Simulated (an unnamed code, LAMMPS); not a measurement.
# Gaps and forces of liquid aqueous ZnCl2 at 298 K (333 atoms) up the ladder of functionals, part 2 of 3

Aim: see how levels and forces of liquid aqueous ZnCl2 at 298 K (333 atoms) change from semilocal to hybrid functionals, and at what cost.

unnamed code; Kohn-Sham DFT, PBE, PAW (set soft_2), plane waves.

The cell: 109 O, 218 H, 2 Zn and 4 Cl. The network of contacts between molecules at the start is that of the classical potential that made the cell. The functional has no dispersion term. The density was typed from a rule of thumb and may lie off the real one at this temperature. The Brillouin zone is sampled at Γ only, in a cell whose shortest periodic width is 15 Å.

So far. Step 3 (Plane-wave single point): The r.m.s. force component of 0.58 eV/Å and the pressure of -1.2 GPa set the scale for the differences below.

**4. Functional HSE06**

HSE06 mixes in a quarter of exact exchange at short range, which counters self-interaction, at a higher cost.

This step: Kohn-Sham DFT, HSE06, PAW (set soft_2), plane waves (unnamed code).

Input file input.yaml:

```yaml
crystal:
  lattice:
    - [14.93349, 0.0, 0.0]
    - [0.0, 14.93349, 0.0]
    - [0.0, 0.0, 14.93349]
  atoms:
    [... the 333 atom lines of step 3 ...]
kpoints:
  mp_grid: { grid: [1, 1, 1] }
hamiltonian:
  xc: hse06
scf:
  occupations: { method: gaussian, width: 0.05 }
output:
  forces: true
  stress: true
  populations: true
  dos:
    method: { smearing: { sigma: 0.08 } }
    de: 0.1
    projected: { site_lists: { Cl: [Cl], H: [H], O: [O], Zn: [Zn] } }
  eigenvalues: true
```

Started as:

```sh
dft run input.yaml --threads 6 --pin off --max-ram 102400MiB --backend cuda --events-out ev --progress --plain --runs-dir out
```

The program printed:

```text
Warning: output.stress: scf.convergence.dr2_threshold = 1e-7 eV (the SCF's general default) is looser than the 1.6e-9 eV advised for a printed stress (1e-10 eV for each atom of the cell: 333, of which 16 are counted). What an SCF threshold leaves in a stress goes as its square root, and in the free energy as the threshold itself, and one threshold admits the most on a small cell: [...]
Warning: output.stress: scf.exx.energy_threshold = 1e-6 eV is looser than the 1.6e-7 eV advised for a stress under a hybrid functional (1e-8 eV for each atom of the cell: 333, of which 16 are counted). Every SCF of the exchange loop can meet its threshold on dr2 while the loop round them stops early: [...]
[...]
GPU FFT provider: cuFFT
GPU libraries: cuBLAS 13.8.2, cuFFT 12.4.0, cuSOLVER 12.3.4
Crystal: 333 atoms, lattice volume = 3330.305 Å³
Basis set: ecut = 420 eV, 65117 PW (Γ), exchange–correlation on 200×200×200 points (8 copies of the dense FFT grid, shifted against one another)
Bands: 795, of which v1, the nominal top of the filled ones, is band 462 counted from 1 (461 counted from 0)
Symmetry: 1 space group operations
[...]
k-points: 1
[...]
GPU buffer pool allocated for 1000000 grid points (all kernels)
[...]
SCF iter   1: F=—  HF=-76315.768521 eV  |F-HF|=—  |Δ(HF+E_count)|=         —  Δρ=2.92e-3  dr2=4.42e-1  ethr=1.77e-3  ⟨swp⟩=20.0  Hψ=5264  notcnv=0  reapply=1
[...]
iter 5 solved again at ethr=2.53e-8 eV; its pass at ethr=2.66e-7 eV (dr2=2.34e-4 eV) is discarded
SCF iter   5: F=-76315.498986 eV  HF=-76315.499138 eV  |F-HF|=1.52e-4  |Δ(HF+E_count)|=   1.81e-3  Δρ=1.12e-4  dr2=2.33e-4  ethr=2.53e-8  ⟨swp⟩=3.0  Hψ=2885  notcnv=0  defer=11
SCF 1 stopped early in 5 iterations: F = -76315.498986 eV  dr2 = 2.33e-4
[...]
GPU FFT provider: cuFFT
GPU libraries: cuBLAS 13.8.2, cuFFT 12.4.0, cuSOLVER 12.3.4
[...]
GPU buffer pool allocated for 1000000 grid points (all kernels)
[...]
Exchange kernel: α = 0.2500, screened, ω = 0.2079 Å⁻¹, Wigner–Seitz truncation, v(0) = 1027.1636 eV·Å³, q-mesh 1×1×1, nearest image of the exchange supercell L = 14.93 Å, pair-density grid 72×72×72, without the augmentation charges, whose exchange is taken in its separable form (sized by the pseudopotential files, [...]
Frozen-core exchange: fock
SCF iter   1: F=—  HF=-76300.803896 eV  |F-HF|=—  |Δ(HF+E_count)|=         —  Δρ=6.24e-3  dr2=8.35e-1  ethr=2.53e-7  ⟨swp⟩=20.0  Hψ=5934  notcnv=2  reapply=1
[...]
SCF iter   5: F=—  HF=-76300.789581 eV  |F-HF|=—  |Δ(HF+E_count)|=   3.24e-3  Δρ=2.07e-4  dr2=1.05e-3  ethr=2.53e-7  ⟨swp⟩=6.0  Hψ=1418  notcnv=0  defer=15
SCF iter   6: F=-76300.789213 eV  HF=-76300.789248 eV  |F-HF|=3.55e-5  |Δ(HF+E_count)|=   3.32e-4  Δρ=4.75e-5  dr2=4.84e-5  ethr=1.05e-7  ⟨swp⟩=5.0  Hψ=1823  notcnv=0  defer=4
SCF 2 stopped early in 6 iterations: F = -76300.789213 eV  dr2 = 4.84e-5
  Residual-converged pass: ⟨swp⟩=4.0  Hψ=1875  notcnv=0  max |occ|·‖R‖ = 4.6e-6 eV (tolerance 6.7e-6 eV)  dr2=4.92e-5  dr2_onsite=5.98e-6  max |Δocc| = 0.0e0
[...]
hybrid outer 1: dexx = +2.976e-1 eV, tail = 4.07e-4 eV
GPU FFT provider: cuFFT
GPU libraries: cuBLAS 13.8.2, cuFFT 12.4.0, cuSOLVER 12.3.4
GPU buffer pool allocated for 1000000 grid points (all kernels)
[...]
Frozen-core exchange: fock
SCF iter   1: F=—  HF=-76300.786035 eV  |F-HF|=—  |Δ(HF+E_count)|=         —  Δρ=2.71e-5  dr2=1.14e-5  ethr=2.20e-7  ⟨swp⟩=20.0  Hψ=3555  notcnv=4  reapply=1
[...]
SCF iter   5: F=-76300.786040 eV  HF=-76300.786040 eV  |F-HF|=3.58e-9  |Δ(HF+E_count)|=   4.30e-8  Δρ=5.12e-7  dr2=8.68e-9  ethr=1.57e-11  ⟨swp⟩=5.0  Hψ=1566  notcnv=0  defer=5
SCF 3 converged in 5 iterations: F = -76300.786040 eV  dr2 = 8.68e-9
[...]
hybrid outer 2: dexx = +5.596e-6 eV, tail = 6.95e-8 eV, Δε = 2.11e-3 eV (about 3.10e-5 eV left of the loop's levels), ΔF = 3.25e-3 eV/Å (tail 2.24e-4)
hybrid SCF converged: 2 outer / 11 inner (+5 warm-up), last move |dexx| = 5.60e-6 eV, tail = 6.95e-8 eV
Stability not checked: this state was not tested for a lower state beside it, because the functional holds exact exchange (a hybrid, or Hartree-Fock), whose exchange loop this test does not read (fock_operator; see scf.lower_state_search)
Free energy (F): -76300.786040 eV
Frozen-core exchange: fock
[...]
Internal energy: -76300.786040 eV  (E = F + TS)
E sigma→0 (E₀):  -76300.786040 eV
Fermi energy:    -0.305933 eV
[...]
Σ components = -76300.786040   (vs F -76300.786040, Δ=0.00e0)
--- Forces (eV/Å), atoms counted from 1 ---
  atom   1  O     -1.10975756     0.15286046     0.58679905
  atom   2  H      1.45514796     0.66534682     0.13037693
  atom   3  H     -0.29005502    -1.14672535    -0.45930129
  atom   4  O     -0.09046325     0.21702310    -1.59656074
[...]
atom 333  Cl    -0.09989589    -1.20140939     0.18964456
  max |Σ_I F_I| component: 4.03e-4 eV/Å
--- Stress (GPa, compression-positive) ---
       -3.410503      -0.019677       0.116587
       -0.019677      -3.700858      -0.331016
        0.116588      -0.331015      -3.260614
  P = ⅓ Tr σ = -3.4573 GPa (-34.573 kbar)
--- Band table (eV) ---
[...]
--- Löwdin populations: 333 sites ---
  site symbol       q [e]
     0      O      6.6812
     1      H      0.5860
     2      H      0.6044
[...]
332     Cl      7.4664
  spilling = 0.010579 (of n_electrons = 924.000000)
```

It took 2.6 min on 1 × NVIDIA H100 80GB HBM3 with 6 threads of AMD EPYC 7R13 (Zen 3), shared host; peak memory 13 GiB.

That memory is the host's; the program planned up to 12 GiB on the GPU.

The program notes that the exchange threshold is loose for the stress and the SCF threshold is loose for the stress.

Forces differ from the reference by 351 meV/Å r.m.s., 61 % of their size; the pressure by -2.3 GPa and the gap by +2.0 eV. It took 2.6 min and 16 cycles; the reference's time can't be set against it, since the two runs asked for unlike analyses.

Numbers from this run:

```
free energy                                      : -76300.7860 eV
free energy per atom                             : -229.1315 eV/atom
SCF cycles                                       : 16
pressure                                         : -3.457 GPa
r.m.s. force component                           : 0.8483 eV/Å
longest force                                    : 4.116 eV/Å
Fermi energy                                     : -0.3059 eV
gap (highest filled to lowest empty level) : 5.579 eV
spilling of the projection                       : 0.01058
```

Length of the force by element and coordination:

```tsv
element	coordination	atoms	mean length of the force (eV/Å)	spread	least	most
Cl	all	4	0.614	0.350	0.401	1.22
H	all	218	1.44	0.334	0.440	2.37
O	all	109	1.29	0.68	0.200	4.12
O	2	97	1.10	0.349	0.200	2.07
O	3	12	2.86	0.682	1.86	4.12
Zn	all	2	1.89	0.352	1.53	2.24
```

Löwdin charges by element and coordination (they lack the spilled electrons, 0.029 e an atom on average):

```tsv
element	coordination	atoms	mean charge (e)	spread	least	most
Cl	all	4	-0.523	0.0433	-0.585	-0.466
H	all	218	0.397	0.013	0.355	0.426
O	all	109	-0.715	0.0294	-0.780	-0.650
O	2	97	-0.710	0.0263	-0.763	-0.650
O	3	12	-0.759	0.0103	-0.780	-0.744
Zn	all	2	1.58	0.0015	1.58	1.58
```

States in the cell by windows of 1 eV, zero at the Fermi level; the larger projections on atomic orbitals stand beside the total:

```tsv
from (eV)	to (eV)	total	O p	H s
-18	-17	6.0	0.0	0.4
-17	-16	2.0	0.0	0.1
-16	-12	0.0	0.0	0.0
-12	-11	14.0	9.5	4.1
-11	-10	90.1	62.0	25.9
-10	-9	110.3	76.5	30.3
-9	-8	19.6	12.5	3.1
-8	-7	50.4	38.5	4.8
-7	-6	88.5	65.0	6.1
-6	-5	76.9	66.9	2.9
-5	-4	135.9	118.0	1.1
-4	-3	106.0	95.2	0.5
-3	-2	6.2	5.4	0.0
-2	2	0.0	0.0	0.0
2	3	2.0	0.1	1.3
3	4	9.5	0.6	5.7
4	5	24.2	1.7	13.7
```

The curve was stored every 0.10 eV, coarse against its broadening of 0.08 eV, so these counts are rough.

Between -25 and -18 eV lie 218 more states.

The levels nearest the highest filled one (over half full), pooled over k-points and spins:

```tsv
level less the highest filled one (eV)	occupation
-0.309	2
-0.296	2
-0.186	2
-0.174	2
-0.0233	2
0	2
5.58	0
6.44	0
6.54	0
6.57	0
6.69	0
6.78	0
```

**5. Functional r2SCAN (500 eV)**

The meta-GGA r2SCAN uses the kinetic energy density as well as the density and its gradient. Besides, the cutoff goes from 420 to 500 eV.

This step: Kohn-Sham DFT, r2SCAN, PAW (set soft_2), plane waves (unnamed code).

Changes to input.yaml since step 4:

```diff
@@ -10,3 +10,3 @@
 hamiltonian:
-  xc: hse06
+  xc: r2scan
 scf:
```

The program printed:

```text
[...]
GPU FFT provider: cuFFT
GPU libraries: cuBLAS 13.8.2, cuFFT 12.4.0, cuSOLVER 12.3.4
Crystal: 333 atoms, lattice volume = 3330.305 Å³
Basis set: ecut = 500 eV, 84727 PW (Γ), exchange–correlation on 480×480×480 points (64 copies of the dense FFT grid, shifted against one another)
Bands: 795, of which v1, the nominal top of the filled ones, is band 462 counted from 1 (461 counted from 0)
Symmetry: 1 space group operations
[...]
k-points: 1
[...]
GPU buffer pool allocated for 1728000 grid points (all kernels)
[...]
SCF iter   1: F=—  HF=-76480.898769 eV  |F-HF|=—  |Δ(HF+E_count)|=         —  Δρ=6.16e-3  dr2=1.23e0  dr2_τ=1.41e1  ethr=1.77e-3  ⟨swp⟩=5.0  Hψ=3288  notcnv=0  defer=259
[...]
SCF iter   9: F=—  HF=-76475.900777 eV  |F-HF|=—  |Δ(HF+E_count)|=   3.00e-6  Δρ=2.53e-6  dr2=1.96e-7  dr2_τ=1.48e-8  ethr=1.59e-10  ⟨swp⟩=3.0  Hψ=947  notcnv=0  defer=326
SCF iter  10: F=-76475.900778 eV  HF=-76475.900778 eV  |F-HF|=3.08e-8  |Δ(HF+E_count)|=   2.89e-7  Δρ=1.36e-6  dr2=4.84e-8  dr2_τ=2.37e-9  ethr=1.08e-11  ⟨swp⟩=16.0  Hψ=5707  notcnv=0
SCF 1 converged in 10 iterations: F = -76475.900778 eV  dr2 = 4.84e-8
[...]
SCF converged after 10 iterations
Free energy (F): -76475.900778 eV
[...]
Internal energy: -76475.900778 eV  (E = F + TS)
E sigma→0 (E₀):  -76475.900778 eV
Fermi energy:    0.146781 eV
[...]
Σ components = -76475.900778   (vs F -76475.900778, Δ=0.00e0)
--- Forces (eV/Å), atoms counted from 1 ---
  atom   1  O     -0.97908304     0.09884493     0.51434898
  atom   2  H      1.30098878     0.63793994     0.14711181
  atom   3  H     -0.27859909    -1.02440228    -0.37958186
  atom   4  O     -0.09665567     0.14877872    -1.41824407
[...]
atom 333  Cl    -0.06010660    -1.20202486     0.18312922
  max |Σ_I F_I| component: 1.10e-4 eV/Å
--- Stress (GPa, compression-positive) ---
       -3.457609      -0.020543       0.098208
       -0.020542      -3.696005      -0.306438
        0.098207      -0.306438      -3.329917
  P = ⅓ Tr σ = -3.4945 GPa (-34.945 kbar)
--- Band table (eV) ---
[...]
--- Löwdin populations: 333 sites ---
  site symbol       q [e]
     0      O      6.6783
     1      H      0.5880
     2      H      0.6068
[...]
332     Cl      7.4494
  spilling = 0.010424 (of n_electrons = 924.000000)
```

Elapsed: 8.7 s, on 1 × NVIDIA H100 80GB HBM3 with 6 threads; peak memory 2.3 GiB; 17 s of CPU time.

That memory is the host's; the program planned up to 10.7 GiB on the GPU.

Forces differ from the reference by 261 meV/Å r.m.s., 45 % of their size; the pressure by -2.3 GPa and the gap by +0.52 eV.

**6. Functional LDA**

LDA has no gradient correction and tends to overbind.

This step: Kohn-Sham DFT, LDA, PAW (set soft_2), plane waves (unnamed code).

Changes to input.yaml since step 5:

```diff
@@ -10,3 +10,3 @@
 hamiltonian:
-  xc: r2scan
+  xc: lda
 scf:
```

The program printed:

```text
[...]
GPU FFT provider: cuFFT
GPU libraries: cuBLAS 13.8.2, cuFFT 12.4.0, cuSOLVER 12.3.4
Crystal: 333 atoms, lattice volume = 3330.305 Å³
Basis set: ecut = 420 eV, 65117 PW (Γ)
Bands: 795, of which v1, the nominal top of the filled ones, is band 462 counted from 1 (461 counted from 0)
Symmetry: 1 space group operations
[...]
k-points: 1
[...]
GPU buffer pool allocated for 1000000 grid points (all kernels)
[...]
SCF iter   1: F=—  HF=-74643.039848 eV  |F-HF|=—  |Δ(HF+E_count)|=         —  Δρ=8.00e-3  dr2=1.80e0  ethr=1.77e-3  ⟨swp⟩=5.0  Hψ=3225  notcnv=0  defer=291
[...]
SCF iter   9: F=—  HF=-74642.397673 eV  |F-HF|=—  |Δ(HF+E_count)|=   1.67e-6  Δρ=2.80e-6  dr2=3.19e-7  ethr=4.03e-10  ⟨swp⟩=2.0  Hψ=931  notcnv=0  defer=326
SCF iter  10: F=-74642.397674 eV  HF=-74642.397674 eV  |F-HF|=3.54e-9  |Δ(HF+E_count)|=   4.17e-7  Δρ=1.70e-6  dr2=8.67e-8  ethr=1.08e-11  ⟨swp⟩=15.0  Hψ=5484  notcnv=0
SCF 1 converged in 10 iterations: F = -74642.397674 eV  dr2 = 8.67e-8
[...]
SCF converged after 10 iterations
Free energy (F): -74642.397674 eV
[...]
Internal energy: -74642.397674 eV  (E = F + TS)
E sigma→0 (E₀):  -74642.397674 eV
Fermi energy:    -0.075299 eV
[...]
Σ components = -74642.397674   (vs F -74642.397674, Δ=0.00e0)
--- Forces (eV/Å), atoms counted from 1 ---
  atom   1  O     -0.42111098    -0.30318441     0.02932940
  atom   2  H      0.66140229     0.36832562     0.15586728
  atom   3  H     -0.05277905    -0.33397396     0.04856751
  atom   4  O     -0.61715520     0.02775715    -0.84584622
[...]
atom 333  Cl    -0.11092421    -1.07825138     0.32823141
  max |Σ_I F_I| component: 5.29e-4 eV/Å
--- Stress (GPa, compression-positive) ---
       -3.008727      -0.021412       0.088706
       -0.021412      -3.226967      -0.185661
        0.088706      -0.185661      -3.010316
  P = ⅓ Tr σ = -3.0820 GPa (-30.820 kbar)
--- Band table (eV) ---
[...]
--- Löwdin populations: 333 sites ---
  site symbol       q [e]
     0      O      6.6642
     1      H      0.5925
     2      H      0.6166
[...]
332     Cl      7.4089
  spilling = 0.010266 (of n_electrons = 924.000000)
```

Run time: 5.8 s. Hardware: 1 × NVIDIA H100 80GB HBM3 with 6 threads; peak memory 1.6 GiB.

That memory is the host's; the program planned up to 8.6 GiB on the GPU.

Forces differ from the reference by 198 meV/Å r.m.s., 34 % of their size; the pressure by -1.9 GPa and the gap by -0.39 eV.

**7. Functional PBE0**

PBE0 mixes in a quarter of exact exchange at all ranges.

This step: Kohn-Sham DFT, PBE0, PAW (set soft_2), plane waves (unnamed code).

Changes to input.yaml since step 6:

```diff
@@ -10,3 +10,3 @@
 hamiltonian:
-  xc: lda
+  xc: pbe0
 scf:
```

The program printed:

```text
[...]
GPU FFT provider: cuFFT
GPU libraries: cuBLAS 13.8.2, cuFFT 12.4.0, cuSOLVER 12.3.4
Crystal: 333 atoms, lattice volume = 3330.305 Å³
Basis set: ecut = 420 eV, 65117 PW (Γ), exchange–correlation on 200×200×200 points (8 copies of the dense FFT grid, shifted against one another)
Bands: 795, of which v1, the nominal top of the filled ones, is band 462 counted from 1 (461 counted from 0)
Symmetry: 1 space group operations
[...]
k-points: 1
[...]
GPU buffer pool allocated for 1000000 grid points (all kernels)
[...]
SCF iter   1: F=—  HF=-76315.753745 eV  |F-HF|=—  |Δ(HF+E_count)|=         —  Δρ=2.91e-3  dr2=4.42e-1  ethr=1.77e-3  ⟨swp⟩=19.0  Hψ=5263  notcnv=0  reapply=1
[...]
SCF iter   5: F=-76315.484223 eV  HF=-76315.484374 eV  |F-HF|=1.52e-4  |Δ(HF+E_count)|=   1.81e-3  Δρ=1.12e-4  dr2=2.33e-4  ethr=2.53e-8  ⟨swp⟩=3.0  Hψ=2853  notcnv=0  defer=12
SCF 1 stopped early in 5 iterations: F = -76315.484223 eV  dr2 = 2.33e-4
[...]
GPU FFT provider: cuFFT
GPU libraries: cuBLAS 13.8.2, cuFFT 12.4.0, cuSOLVER 12.3.4
[...]
GPU buffer pool allocated for 1000000 grid points (all kernels)
[...]
Exchange kernel: α = 0.2500, full range, Wigner–Seitz truncation, v(0) = 7643.0290 eV·Å³, q-mesh 1×1×1, nearest image of the exchange supercell L = 14.93 Å, pair-density grid 72×72×72, without the augmentation charges, whose exchange is taken in its separable form (sized by the pseudopotential files, [...]
Frozen-core exchange: fock
SCF iter   1: F=—  HF=-76311.963122 eV  |F-HF|=—  |Δ(HF+E_count)|=         —  Δρ=5.95e-3  dr2=7.69e-1  ethr=2.52e-7  ⟨swp⟩=20.0  Hψ=5970  notcnv=11  reapply=1
[...]
SCF iter   5: F=—  HF=-76312.101708 eV  |F-HF|=—  |Δ(HF+E_count)|=   6.32e-3  Δρ=2.45e-4  dr2=1.67e-3  ethr=2.52e-7  ⟨swp⟩=6.0  Hψ=1616  notcnv=0  defer=7
SCF iter   6: F=-76312.101161 eV  HF=-76312.101227 eV  |F-HF|=6.61e-5  |Δ(HF+E_count)|=   4.80e-4  Δρ=6.16e-5  dr2=9.10e-5  ethr=1.63e-7  ⟨swp⟩=4.0  Hψ=1737  notcnv=0
SCF 2 stopped early in 6 iterations: F = -76312.101161 eV  dr2 = 9.10e-5
[...]
hybrid outer 1: dexx = +3.971e-1 eV, tail = 5.34e-4 eV
GPU FFT provider: cuFFT
GPU libraries: cuBLAS 13.8.2, cuFFT 12.4.0, cuSOLVER 12.3.4
GPU buffer pool allocated for 1000000 grid points (all kernels)
[...]
Frozen-core exchange: fock
SCF iter   1: F=—  HF=-76312.098532 eV  |F-HF|=—  |Δ(HF+E_count)|=         —  Δρ=3.32e-5  dr2=1.18e-5  ethr=2.89e-7  ⟨swp⟩=20.0  Hψ=3514  notcnv=3  reapply=1
[...]
SCF iter   5: F=—  HF=-76312.098545 eV  |F-HF|=—  |Δ(HF+E_count)|=   2.00e-8  Δρ=1.22e-6  dr2=4.26e-8  ethr=1.16e-11  ⟨swp⟩=6.0  Hψ=1754  notcnv=0  defer=7
SCF iter   6: F=-76312.098545 eV  HF=-76312.098545 eV  |F-HF|=4.66e-10  |Δ(HF+E_count)|=   1.39e-8  Δρ=1.68e-7  dr2=1.57e-9  ethr=4.57e-12 (applied; sched 4.17e-12)  ⟨swp⟩=4.0  Hψ=1295  notcnv=0  defer=5
SCF 3 converged in 6 iterations: F = -76312.098545 eV  dr2 = 1.57e-9
[...]
Free energy (F): -76312.098545 eV
Frozen-core exchange: fock
[...]
Internal energy: -76312.098545 eV  (E = F + TS)
E sigma→0 (E₀):  -76312.098545 eV
Fermi energy:    -0.330748 eV
[...]
Σ components = -76312.098545   (vs F -76312.098545, Δ=-1.46e-11)
--- Forces (eV/Å), atoms counted from 1 ---
  atom   1  O     -1.11119009     0.15447050     0.58907151
  atom   2  H      1.45604957     0.66445354     0.12946919
  atom   3  H     -0.28817566    -1.14581113    -0.45990218
  atom   4  O     -0.08764393     0.21796484    -1.60334827
[...]
atom 333  Cl    -0.09860156    -1.20476917     0.18970625
  max |Σ_I F_I| component: 2.76e-4 eV/Å
--- Stress (GPa, compression-positive) ---
       -3.431244      -0.020370       0.117346
       -0.020370      -3.723656      -0.330862
        0.117346      -0.330862      -3.282346
  P = ⅓ Tr σ = -3.4791 GPa (-34.791 kbar)
--- Band table (eV) ---
[...]
--- Löwdin populations: 333 sites ---
  site symbol       q [e]
     0      O      6.6813
     1      H      0.5860
     2      H      0.6045
[...]
332     Cl      7.4674
  spilling = 0.010569 (of n_electrons = 924.000000)
```

Wall time 2.9 min (1 × NVIDIA H100 80GB HBM3 with 6 threads); peak memory 13 GiB; 13 min of CPU time.

That memory is the host's; the program planned up to 12 GiB on the GPU.

Forces differ from the reference by 352 meV/Å r.m.s., 61 % of their size; the pressure by -2.3 GPa and the gap by +2.8 eV. It took 2.9 min and 17 cycles; the reference's time can't be set against it, since the two runs asked for unlike analyses.

[end of part 2 of 3]

[Logs are printed without paths, hosts, clocks, repeated set-up lines and the standing remarks that a program may print on its own settings, such as how far it seeks lower states.]

[Hosts, paths, dates, database ids (printed as entryN), source tags and the programs' standing remarks are cut or masked in the printed files.]
